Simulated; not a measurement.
## How many bands does the GW gap of Te2Pd (1T monolayer) need?

Aim: see how the G0W0 gap of Te2Pd (1T monolayer) on PBEsol moves with empty bands and screening cutoff, and what each rung costs.

Calculated with an electronic-structure code; G0W0 on PBEsol, plane waves, PAW.

## 1. Set-up

The cell holds 3 atoms: 1 Pd and 2 Te. Its edges and angles: a = 3.971 Å, b = 3.971 Å, c = 28.600 Å, α = 90.0°, β = 90.0°, γ = 120.0°. Vacuum lies along c.

The structure was relaxed with PBEsol. The runs that relaxed it are not among those shown. Spin-orbit coupling is left out unless a step names it. The default PAW set here is soft_2. Its files were made with PBE. The Coulomb interaction is cut off across the vacuum.

## 2. 85 empty bands, screening to 21 eV

Now the one-shot GW correction: screening in the RPA, then the self-energy of the levels asked for.

Contents of input.yaml:

```yaml
crystal:
  lattice:
    - [3.9710432562, 0.0, 0.0]
    - [-1.9855216281, 3.4390243394, 0.0]
    - [0.0, 0.0, 28.6]
  atoms:
    - { symbol: Pd, position: [0.0, 0.0, 0.5] }
    - { symbol: Te, position: [0.3333333333, 0.6666666667, 0.5475690904] }
    - { symbol: Te, position: [0.6666666667, 0.3333333333, 0.4524309096] }
  periodic: [true, true, false]
kpoints:
  mp_grid: { grid: [6, 6, 1] }
hamiltonian:
  xc: pbesol
scf:
  occupations: { method: fixed }
gw:
  n_empty_bands: 85
  ecut_chi: 21.0
  qp_bands: [v2, c2]
  qp_kpoints: band_edges
  screening: { model: contour_deformation }
```

Command:

```bash
$ dft run input.yaml --threads 4 --pin off --max-ram 13824MiB --backend cpu --events-out ev --progress --plain --runs-dir out
```

Numbers of over 12 decimals in the logs are rounded to 6 here.

What it wrote:

```text
Engine: dft, aarch64-unknown-linux-gnu
Pseudopotentials: kind: paw
Pseudopotential: Pd, paw, valence charge 18, recommended cutoff 420 eV (normal), Pd.paw
Pseudopotential: Te, paw, valence charge 16, recommended cutoff 420 eV (normal), Te.paw
Functional definition: PBEsol
  exchange = pbesol_x
  correlation = pbesol_c
Crystal: 3 atoms, lattice volume = 390.576 Å³
Basis set: ecut = 420 eV, 7715 PW (Γ)
Bands: 30, of which v1, the nominal top of the filled ones, is band 25 counted from 1 (24 counted from 0)
Symmetry: 12 space group operations
Space group: P-3m1 (ITA 164), of the structure as read, at distance tolerance 7.3e-5 Å
k-points: 7 of 36
Non-local potential: Pd, projectors of the file, l = 0: 2, l = 1: 2, l = 2: 2, l = 3: 1
Non-local potential: Te, projectors of the file, l = 0: 2, l = 1: 2, l = 2: 2, l = 3: 2
PAW form: soft (Blöchl's): semilocal exchange-correlation on the pseudo side does not see the compensation charge
PAW frozen core: Pd, regenerated for the run's functional, and the local potential with it (the file was generated under x = pbe(κ = 0.804, μ = 0.219515), c = pbe(β = 0.066725))
PAW frozen core: Te, regenerated for the run's functional, and the local potential with it (the file was generated under x = pbe(κ = 0.804, μ = 0.219515), c = pbe(β = 0.066725))
PAW one-centre angular grid: Pd, 590 points (default); XC on 64 Gauss nodes
PAW one-centre angular grid: Te, 590 points (default); XC on 64 Gauss nodes
Initial density: superposition of atomic densities (neutral atoms: chi_scale 0, normalization atom), corrected by the library's trained network
Initial wavefunctions: pseudopotential atomic-orbital guess
Functional: x = pbesol(κ = 0.804, μ = 0.123457), c = pbesol(β = 0.046)
SCF iter   1: F=—  HF=-20710.303671 eV  |F-HF|=—  |Δ(HF+E_count)|=         —  Δρ=4.23e-3  dr2=8.88e-2  ethr=1.77e-3  ⟨swp⟩=6.4  Hψ=1044  notcnv=0  defer=21
preconditioner: auto → Resta (q_TF=auto, 1.937 Å⁻¹)  ε∞=2.1  [insulator: Δε(μ)=0.533 eV  Ē_g=8.355 eV  n_scr=46 (ndim 8)  ℏωp=8.8 eV  f_vac=0.765  ε∞_Penn≈2.1  vacuum switching on, ρ_ref=5.1e-3 e/Å³]
SCF iter   2: F=—  HF=-20710.304451 eV  |F-HF|=—  |Δ(HF+E_count)|=   7.80e-4  Δρ=4.57e-3  dr2=1.30e-1  ethr=1.78e-4  ⟨swp⟩=3.9  Hψ=553  notcnv=0  defer=21
SCF iter   3: F=—  HF=-20710.284062 eV  |F-HF|=—  |Δ(HF+E_count)|=   2.04e-2  Δρ=6.50e-4  dr2=1.91e-3  ethr=1.78e-4  ⟨swp⟩=2.6  Hψ=290  notcnv=0  defer=21
SCF iter   4: F=—  HF=-20710.284090 eV  |F-HF|=—  |Δ(HF+E_count)|=   2.76e-5  Δρ=1.51e-4  dr2=1.22e-4  ethr=3.81e-6  ⟨swp⟩=3.0  Hψ=473  notcnv=0  defer=21
SCF iter   5: F=—  HF=-20710.284091 eV  |F-HF|=—  |Δ(HF+E_count)|=   1.32e-6  Δρ=5.41e-5  dr2=2.04e-5  ethr=2.44e-7  ⟨swp⟩=4.6  Hψ=526  notcnv=0  defer=21
SCF iter   6: F=—  HF=-20710.284093 eV  |F-HF|=—  |Δ(HF+E_count)|=   2.17e-6  Δρ=1.21e-5  dr2=6.36e-7  ethr=4.08e-8  ⟨swp⟩=3.0  Hψ=318  notcnv=0  defer=21
SCF iter   7: F=-20710.284094 eV  HF=-20710.284094 eV  |F-HF|=1.63e-8  |Δ(HF+E_count)|=   8.72e-7  Δρ=3.72e-6  dr2=9.08e-8  ethr=2.00e-10  ⟨swp⟩=21.9  Hψ=1304  notcnv=0
SCF 1 converged in 7 iterations: F = -20710.284094 eV  dr2 = 9.08e-8
  greatest PAW one-centre occupation: 0.999 electrons in one spin orbital (limit 2), on the Pd atom at site 0 (counted from 0), in its partial waves of l = 0
NSCF: frozen V_eff on 7 k-points
G₀W₀ screening: q 1/7
[... further progress lines ...]
SCF converged after 7 iterations
Free energy (F): -20710.284094 eV
Harris-Foulkes:  -20710.284094 eV  (|F-HF|=1.63e-8)
Internal energy: -20710.284094 eV  (E = F + TS)
E sigma→0 (E₀):  -20710.284094 eV
Fermi energy:    -4.634955 eV
--- Per-component energies (eV) ---
  E_band       = -1556.228086
  E_kinetic    = 875.823377
  E_local      = -100417.234019  (includes V_loc(G=0)·N_el)
  E_nonlocal   = -397.558764
  E_hartree    = 49946.402604
  E_xc         = -414.735264
  E_vxc        = -419.896136  (∫ρ·V_xc dr)
  E_paw        = -12854.198405  (= ΣΔE_a)
  E_vpaw       = -1090.103463  (= ΣTr[D̂ρ^β])
  E_aug_tail   = -0.000177  (compensation charges beyond the density's cutoff)
  E_ewald      = 42550.164399
  E_core_change = 1.052154  (= ΣΔE_core)
  E_smearing   = -0.000000  (= −TS)
  E_closure    = 0.000000  (closes the sum)
  Σ components = -20710.284094   (vs F -20710.284094, Δ=0.00e0)
--- Band table (eV; the first three rows and the last of 7) ---
  k-point 0: bands = [... 21 lower, -6.7003, -5.3734, -4.6350, -4.6350, -2.8772, -2.8772, -0.6860 (-0.6883°), -0.6617, ... 1 higher]
  k-point 1: bands = [... 21 lower, -7.0172, -5.7169, -5.0755, -4.9642, -4.1631, -3.0586, -0.2408 (-0.2441°), -0.1244, ... 1 higher]
  k-point 2: bands = [... 21 lower, -7.5281, -7.0034, -6.1243, -5.8009, -3.9228, -3.1040, -0.8022, 0.4249, ... 1 higher]
  k-point 6: bands = [... 21 lower, -8.0892, -7.2261, -6.7515, -6.7515, -4.0554, -4.0554, 0.3886, 1.8626, ... 1 higher]
  ° read free of the cell's end (the report's vacuum.weakly_bound_levels)
--- G₀W₀: contour deformation, 7 samples at zero and on the imaginary axis and 1 off it, 36 q-points, 85 empty bands' worth ---
  eigenvalues of the whole cell's RPA ε∞ on this k-mesh (on a slab, of 1 + 4πα/V) = 1.1835, 12.8424, 12.8424; static W/v taken at q = 0 is 0.272821
  bands read: the sum over 110 bands ends inside a degenerate multiplet in 1 slot, whose members it reads at an even weight; the widest, k=6: bands 110 to 111 (counted from 1) at 1/2 each
  gw.qp_kpoints: band_edges: 6 of 7 stored k-points solved, in 1 pass; an edge of the gap read off the rows below is read off those points alone
    valence top: of the k-points left out ik 3 came nearest to being solved in a further pass, in band 25 (counted from 1, as in the quasiparticle table): it holds the edge there only if its correction is more favourable than any solved in that band by at least 1.746 eV; those differ by 0.342 eV
    conduction bottom: of the k-points left out ik 3 came nearest to being solved in a further pass, in band 26 (counted from 1, as in the quasiparticle table): it holds the edge there only if its correction is more favourable than any solved in that band by at least 0.572 eV; those differ by 0.126 eV
    ik  band        ε_KS         Σx   Σc(E_QP)       V_xc       Z   E_QP_lin       E_QP  E_QP is
     0    24     -4.6350   -15.8407     1.1735   -15.2066  0.6662    -4.1114    -4.0955  root
     0    25     -4.6350   -15.8407     1.1735   -15.2066  0.6662    -4.1114    -4.0955  root
     0    26     -2.8772   -16.6884    -2.3505   -19.7898  0.6635    -2.0400    -2.1264  root
     0    27     -2.8772   -16.6884    -2.3505   -19.7898  0.6635    -2.0400    -2.1264  root
     1    24     -5.0755   -17.5484     1.6879   -16.3263  0.6692    -4.6159    -4.6097  root
     1    25     -4.9642   -14.1993     1.1928   -13.3419  0.6513    -4.6370    -4.6288  root
     1    26     -4.1631   -15.7177    -1.8516   -18.2490  0.6670    -3.4292    -3.4834  root
     1    27     -3.0586   -15.3562    -2.5439   -18.6410  0.6461    -2.2482    -2.3176  root
     2    24     -6.1243   -18.3147     2.3185   -16.3761  0.6482    -5.7560    -5.7444  root
     2    25     -5.8009   -17.0397     1.8207   -15.5381  0.6435    -5.4872    -5.4819  root
     2    26     -3.9228   -15.0250    -2.0567   -17.7136  0.6520    -3.2329    -3.2910  root
     2    27     -3.1040   -15.1642    -2.6444   -18.5333  0.6447    -2.3149    -2.3794  root
     4    24     -6.3458   -21.6268     2.7877   -19.1377  0.6475    -6.0549    -6.0472  root
     4    25     -5.0723   -16.0804     1.5062   -14.9551  0.6535    -4.7022    -4.6913  root
     4    26     -4.0669   -14.4182    -2.2159   -17.2721  0.6595    -3.3777    -3.4288  root
     4    27     -3.7540   -14.6701    -2.2844   -17.6340  0.6469    -3.0114    -3.0746  root
     5    24     -6.7781   -20.9710     3.1762   -18.0454  0.6275    -6.5312    -6.5275  root
     5    25     -6.0615   -18.3656     2.3352   -16.3304  0.6457    -5.7672    -5.7614  root
     5    26     -4.0767   -14.6188    -2.1967   -17.4406  0.6574    -3.4038    -3.4516  root
     5    27     -3.5334   -14.8517    -2.6646   -18.1922  0.6325    -2.8005    -2.8574  root
     6    24     -6.7515   -24.4460     3.7461   -20.8973  0.6279    -6.5603    -6.5540  root
     6    25     -6.7515   -24.4460     3.7461   -20.8973  0.6279    -6.5603    -6.5540  root
     6    26     -4.0554   -14.2011    -2.3794   -17.2229  0.6525    -3.3609    -3.4130  root
     6    27     -4.0554   -14.2011    -2.3794   -17.2229  0.6525    -3.3609    -3.4130  root
```

It took 21 s on 4 threads of Arm Neoverse V1, shared host; peak memory 0.81 GiB; 77 s of CPU time.

Numbers from this step:

```yaml
bands_summed: 110
plane_waves_in_the_screening_matrix: 99
q_points_in_the_mesh: 36
g0w0_gap_on_the_mesh: 0.6121 eV
k_of_the_valence_top: 0, 0, 0
k_of_the_conduction_bottom: 0, 0.1667, 0
starting_gap_on_the_mesh: 0.4718 eV
z_at_the_valence_top: 0.6662
z_at_the_conduction_bottom: 0.6670
least_direct_g0w0_gap_on_the_computed_points: 1.126 eV
```

The gap on the mesh goes from 0.47 eV to 0.61 eV, a correction of +0.14 eV. Between the two edge states, bare exchange in place of the xc potential would open the gap by 3.17 eV, and correlation takes back 3.03 eV.

## 3. 241 empty bands, screening to 42 eV

Bands and screening cutoff are moved together, since each hides the error of the other.

input.yaml, as its differences from that of step 2:

```diff
@@ -17,4 +17,4 @@
 gw:
-  n_empty_bands: 85
-  ecut_chi: 21.0
+  n_empty_bands: 241
+  ecut_chi: 42.0
   qp_bands: [v2, c2]
```

What it wrote:

```text
[...]
Crystal: 3 atoms, lattice volume = 390.576 Å³
Basis set: ecut = 420 eV, 7715 PW (Γ)
Bands: 30, of which v1, the nominal top of the filled ones, is band 25 counted from 1 (24 counted from 0)
Symmetry: 12 space group operations
[...]
k-points: 7 of 36
[...]
SCF iter   1: F=—  HF=-20710.303671 eV  |F-HF|=—  |Δ(HF+E_count)|=         —  Δρ=4.23e-3  dr2=8.88e-2  ethr=1.77e-3  ⟨swp⟩=6.4  Hψ=1044  notcnv=0  defer=21
[...]
SCF iter   7: F=-20710.284094 eV  HF=-20710.284094 eV  |F-HF|=1.63e-8  |Δ(HF+E_count)|=   8.72e-7  Δρ=3.72e-6  dr2=9.08e-8  ethr=2.00e-10  ⟨swp⟩=21.9  Hψ=1304  notcnv=0
SCF 1 converged in 7 iterations: F = -20710.284094 eV  dr2 = 9.08e-8
[...]
NSCF: frozen V_eff on 7 k-points
G₀W₀ screening: q 1/7
[... further progress lines ...]
SCF converged after 7 iterations
Free energy (F): -20710.284094 eV
[...]
Internal energy: -20710.284094 eV  (E = F + TS)
E sigma→0 (E₀):  -20710.284094 eV
Fermi energy:    -4.634955 eV
[...]
--- Band table (eV; the first three rows and the last of 7) ---
  k-point 0: bands = [... 21 lower, -6.7003, -5.3734, -4.6350, -4.6350, -2.8772, -2.8772, -0.6860 (-0.6883°), -0.6617, ... 1 higher]
  k-point 1: bands = [... 21 lower, -7.0172, -5.7169, -5.0755, -4.9642, -4.1631, -3.0586, -0.2408 (-0.2441°), -0.1244, ... 1 higher]
  k-point 2: bands = [... 21 lower, -7.5281, -7.0034, -6.1243, -5.8009, -3.9228, -3.1040, -0.8022, 0.4249, ... 1 higher]
  k-point 6: bands = [... 21 lower, -8.0892, -7.2261, -6.7515, -6.7515, -4.0554, -4.0554, 0.3886, 1.8626, ... 1 higher]
  ° read free of the cell's end (the report's vacuum.weakly_bound_levels)
[...]
`?` marks the rows in doubt; gw_qp.tsv's column doubts and the gw_qp event give each row's grounds
[...]
0    24     -4.6350   -15.8407     0.8593   -15.2066  0.6604    -4.4130    -4.4098  root
     0    25     -4.6350   -15.8407     0.8593   -15.2066  0.6604    -4.4130    -4.4098  root
     0    26     -2.8772   -16.6884    -2.4795   -19.7898  0.6524    -2.2104    -2.2555  root
     0    27     -2.8772   -16.6884    -2.4795   -19.7898  0.6524    -2.2104    -2.2555  root
     1    24     -5.0755   -17.5484     1.4355   -16.3263  0.6690    -4.8576    -4.8621  root
     1    25     -4.9642   -14.1993     0.9440   -13.3419  0.6456    -4.8783    -4.8776  root
     1    26     -4.1631   -15.7177    -1.9835   -18.2490  0.6602    -3.5770    -3.6153  root
     1    27     -3.0586   -15.3562    -2.6998   -18.6410  0.6315    -2.4481    -2.4735  root
[...]
5    26     -4.0767   -14.6188    -2.3130   -17.4406  0.6507    -3.5385    -3.5678  root ?
[...]
6    24     -6.7515   -24.4460     3.7318   -20.8973  0.6166    -6.5731    -6.5684  root
     6    25     -6.7515   -24.4460     3.7318   -20.8973  0.6166    -6.5731    -6.5684  root
     6    26     -4.0554   -14.2011    -2.5076   -17.2229  0.6455    -3.5152    -3.5412  root
     6    27     -4.0554   -14.2011    -2.5076   -17.2229  0.6455    -3.5152    -3.5412  root
```

It took 56 s on 4 threads; peak memory 1.7 GiB.

Numbers from this step:

- bands summed: 266
- plane waves in the screening matrix: 235
- q-points in the mesh: 36
- G0W0 gap on the mesh: 0.7945 eV
- k of the valence top: 0, 0, 0
- k of the conduction bottom: 0, 0.1667, 0
- starting gap on the mesh: 0.4718 eV
- Z at the valence top: 0.6604
- Z at the conduction bottom: 0.6602
- least direct G0W0 gap on the computed points: 1.247 eV

Against the run with 6×6×1 mesh, 85 empty bands, screening to 21 eV, the gap moves by +0.18 eV.

## 4. 519 empty bands, screening to 70 eV

input.yaml, as its differences from that of step 3:

```diff
@@ -16,5 +16,6 @@
   occupations: { method: fixed }
+  convergence: { dr2_threshold: 1.0e-10 }
 gw:
-  n_empty_bands: 241
-  ecut_chi: 42.0
+  n_empty_bands: 519
+  ecut_chi: 70.0
   qp_bands: [v2, c2]
```

What it wrote:

```text
[...]
Crystal: 3 atoms, lattice volume = 390.576 Å³
Basis set: ecut = 420 eV, 7715 PW (Γ)
Bands: 30, of which v1, the nominal top of the filled ones, is band 25 counted from 1 (24 counted from 0)
Symmetry: 12 space group operations
[...]
k-points: 7 of 36
[...]
4    27     -3.7536   -14.6702    -2.6517   -17.6341  0.6349    -3.4303    -3.4413  root ?
[...]
6    24     -6.7510   -24.4463     3.5418   -20.8976  0.6139    -6.7580    -6.7580  root
     6    25     -6.7510   -24.4463     3.5418   -20.8976  0.6139    -6.7580    -6.7580  root
     6    26     -4.0550   -14.2012    -2.7128   -17.2230  0.6413    -3.7342    -3.7459  root
     6    27     -4.0550   -14.2012    -2.7128   -17.2230  0.6413    -3.7342    -3.7459  root
[key lines of the parts left out:]
SCF converged after 10 iterations
Free energy (F): -20710.284094 eV
Fermi energy:    -4.634485 eV
```

Wall time 3.7 min (4 threads); peak memory 3.6 GiB; 14 min of CPU time.

Numbers from this step:

```
bands summed                                 : 544
plane waves in the screening matrix          : 537
G0W0 gap on the mesh                         : 0.8750 eV
k of the valence top                         : 0, 0, 0
k of the conduction bottom                   : 0, 0.1667, 0
starting gap on the mesh                     : 0.4718 eV
least direct G0W0 gap on the computed points : 1.276 eV
```

Against the run with 6×6×1 mesh, 241 empty bands, screening to 42 eV, the gap moves by +0.08 eV.

## 5. 954 empty bands, screening to 105 eV

input.yaml, as its differences from that of step 4:

```diff
@@ -16,6 +16,5 @@
   occupations: { method: fixed }
-  convergence: { dr2_threshold: 1.0e-10 }
 gw:
-  n_empty_bands: 519
-  ecut_chi: 70.0
+  n_empty_bands: 954
+  ecut_chi: 105.0
   qp_bands: [v2, c2]
```

What it wrote:

```text
[...]
Crystal: 3 atoms, lattice volume = 390.576 Å³
Basis set: ecut = 420 eV, 7715 PW (Γ)
Bands: 30, of which v1, the nominal top of the filled ones, is band 25 counted from 1 (24 counted from 0)
Symmetry: 12 space group operations
[...]
k-points: 7 of 36
[...]
1    27     -3.0586   -15.3562    -3.1026   -18.6410  0.6274    -2.8747    -2.8764  root
[...]
6    24     -6.7515   -24.4460     3.4120   -20.8973  0.6131    -6.8904    -6.8882  root
     6    25     -6.7515   -24.4460     3.4120   -20.8973  0.6131    -6.8904    -6.8882  root
     6    26     -4.0554   -14.2011    -2.8424   -17.2229  0.6398    -3.8727    -3.8760  root
     6    27     -4.0554   -14.2011    -2.8424   -17.2229  0.6398    -3.8727    -3.8760  root
[key lines of the parts left out:]
SCF converged after 7 iterations
Free energy (F): -20710.284094 eV
Fermi energy:    -4.634955 eV
```

Wall time 14 min (4 threads); peak memory 7.6 GiB.

Numbers from this step:

```
bands summed                                 : 979
plane waves in the screening matrix          : 989
G0W0 gap on the mesh                         : 0.9082 eV
k of the valence top                         : 0, 0, 0
k of the conduction bottom                   : 0, 0.1667, 0
starting gap on the mesh                     : 0.4718 eV
least direct G0W0 gap on the computed points : 1.273 eV
```

Against the run with 6×6×1 mesh, 519 empty bands, screening to 70 eV, the gap moves by +0.03 eV.

(Part 1 of 2 ends here.)

[Paths, hosts, dates, memory and timing lines, banners, echoed tables and standing remarks are left out of the program output.]

[Logs are printed without paths, hosts, clocks, repeated set-up lines and the standing remarks that a program may print on its own settings, such as how far it seeks lower states.]

[Runs of the session that timed out or met a known fault of the program may be left out.]

[Cells called generated may have been cut or substituted from an entry of the Crystallography Open Database or the Materials Project.]

[Hosts, paths, dates, database ids (printed as entryN), source tags and the programs' standing remarks are cut or masked in the printed files.]
